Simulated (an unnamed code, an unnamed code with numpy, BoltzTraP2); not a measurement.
## Li3TeBr (invented, antiperovskite type): Seebeck coefficient, 900 K against p-type doping, fitted and tested on a withheld row

System: Li3TeBr (invented, antiperovskite type), 1 Br, 1 Te and 3 Li in the cell, space group Pm-3m. Cell as run: a = 5.156, b = 5.156, c = 5.156 Å, angles 90.0, 90.0, 90.0°, 5 atoms. From the study “Li3TeBr (invented, antiperovskite type): band edges, effective masses and transport”.

Method: DFT PBEsol, scalar-relativistic, plane waves, PAW (unnamed code). Settings shared by all rows: cutoff 420 eV. At 300 K and 1e18 cm⁻³ the electrons give a Lorenz number of 2.62e-8 V²/K², against 1.86e-8 for one parabolic band: non-parabolic or further bands raise it, and so does an edge that the interpolation resolves poorly, so the value is rough. The order of the valleys is fragile: by their volume potentials in PBEsol the M valley drops below the Γ valley at a volume change of about -3.2 %. Semilocal functionals usually give gaps that are too small, and light masses that are too light along with them. Spin–orbit coupling is left out, which can shift and split bands of the heavier elements.

Boltzmann transport in rigid bands with a constant relaxation time, without phonon drag. Mean of the diagonal.

Results; the value marked ? is withheld:

| p-type doping (cm⁻³) | Seebeck coefficient, 900 K (μV/K) |
| --- | --- |
| 1.000e17 | 1036.5 |
| 1.000e18 | 838.0 |
| 3.000e18 | 743.4 |
| 1.000e19 | 639.7 |
| 3.000e19 | 545.1 |
| 1.000e20 | 441.7 |
| 3.000e20 | 348.1 |
| 1.000e21 | ? |

Q: Choose a law, fit it, and give the withheld Seebeck coefficient, 900 K (p-type doping = 1.000e21 cm⁻³).

**Law.** For a non-degenerate semiconductor the Seebeck coefficient moves by (k/e) ln 10 = 198 μV/K for each decade of carriers, a straight line in log10 n. Only rows with |S| over 200 μV/K (a picked bound, near the onset of degeneracy) and past any maximum of |S| are used. In symbols, S = c0 + c1 log10 n, with Seebeck coefficient, 900 K in μV/K.

**Fit.** Least squares on 7 rows: the means are 18.9187 for log10 n and 656.071 for the value; the sums about the means are Sxx = 8.63634 and Sxy = -1710.64. So c1 = Sxy/Sxx = -198.074 and c0 = 656.071 − c1 × 18.9187 = 4403.38.

| p-type doping (cm⁻³) | log10 n | computed | fit | computed − fit |
| --- | --- | --- | --- | --- |
| 1.000e17 | 17 | 1036.5 | 1036.12 | 0.38 |
| 1.000e18 | 18 | 838.0 | 838.05 | -0.05 |
| 3.000e18 | 18.477 | 743.4 | 743.57 | -0.17 |
| 1.000e19 | 19 | 639.7 | 639.97 | -0.27 |
| 3.000e19 | 19.477 | 545.1 | 545.49 | -0.39 |
| 1.000e20 | 20 | 441.7 | 441.90 | -0.20 |
| 3.000e20 | 20.477 | 348.1 | 347.42 | 0.68 |

The slope is -198 μV/K a decade, 100 % of the non-degenerate 198.

**Prediction.** At p-type doping = 1.000e21 cm⁻³, log10 n = 21, so the law predicts 243.83 μV/K. The computed value is 247.9 μV/K, 4.07 above the prediction (1.7 % of it). The row lies beyond the fitted rows, so this is an extrapolation. The miss is 11 times the rms residual of the fit, 0.36.

Measured cost of this study's runs, whether or not they are used above (unnamed code, PBEsol, Li3TeBr, 5 atoms, cutoff 420 eV), all on 4 threads of AMD EPYC 9R45 (Zen 5), shared host:

| run | k-mesh | dense mesh | runs | wall time |
| --- | --- | --- | --- | --- |
| SCF | 4×4×4 | – | 1 | 1.1 s |
| cell relaxation | 6×6×6 | – | 3 | 0.91 to 3.8 s each |
| SCF, dense-mesh levels and bands, from a saved state | 6×6×6 | 10×10×10 | 1 | 1.1 s |
| SCF and states at listed k-points, from a saved state | 6×6×6 | – | 1 | 1.7 s |

[Hosts, paths, dates, database ids (printed as entryN), source tags and the programs' standing remarks are cut or masked in the printed files.]
